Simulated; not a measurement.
Records of electronic-structure calculations.

**1/2<111> screw dislocation dipole in Li (120 atoms): a single point**

The cell holds 120 atoms: 120 Li. Cell: a = 34.391 Å, b = 24.866 Å, c = 3.040 Å, α = 93.5°, β = 90.0°, γ = 90.0°. It derives from Li (bcc). bcc Li (a = 3.51 A), x, y, z along [11-2], [-110], [111], 4 x 5 x 1 periods; two opposite 1/2<111> screw dislocations along z, half a cell apart on one glide plane, laid by the isotropic elastic field summed over images, cell tilted by half the Burgers vector; not relaxed, displaced by a Gaussian of 0.02 A.

```
method                      : Kohn-Sham DFT, PBE, PAW (set soft_2), plane waves
program                     : unnamed code
settings of one run         : cutoff 420 eV, 1×1×7 k-mesh, Methfessel-Paxton occupations, smearing width 0.15 eV
cost                        : 7 runs, 16 min in all on 4 threads of Arm Neoverse V2, shared host (the runs of this entry)
notes                       : The program’s warnings: slots ram shed. The host structure and its lattice constant were typed by rule, without a check against the phase diagram.
free energy per atom        : -204.6829 eV/atom
density                     : 0.533 g/cm³
pressure                    : -0.8246 GPa
r.m.s. force component      : 0.02661 eV/Å
wall time of the 4 DFT runs : 16 min
```

20 levels are partly filled, by over 2 % (on the run's k-points), as in a metal. The cell is under 6 Å thick along one periodic direction, so every atom has periodic images of itself close by, which move with it.

[Logs are printed without paths, hosts, clocks, repeated set-up lines and the standing remarks that a program may print on its own settings, such as how far it seeks lower states.]

[Hosts, paths, dates, database ids (printed as entryN), source tags and the programs' standing remarks are cut or masked in the printed files.]
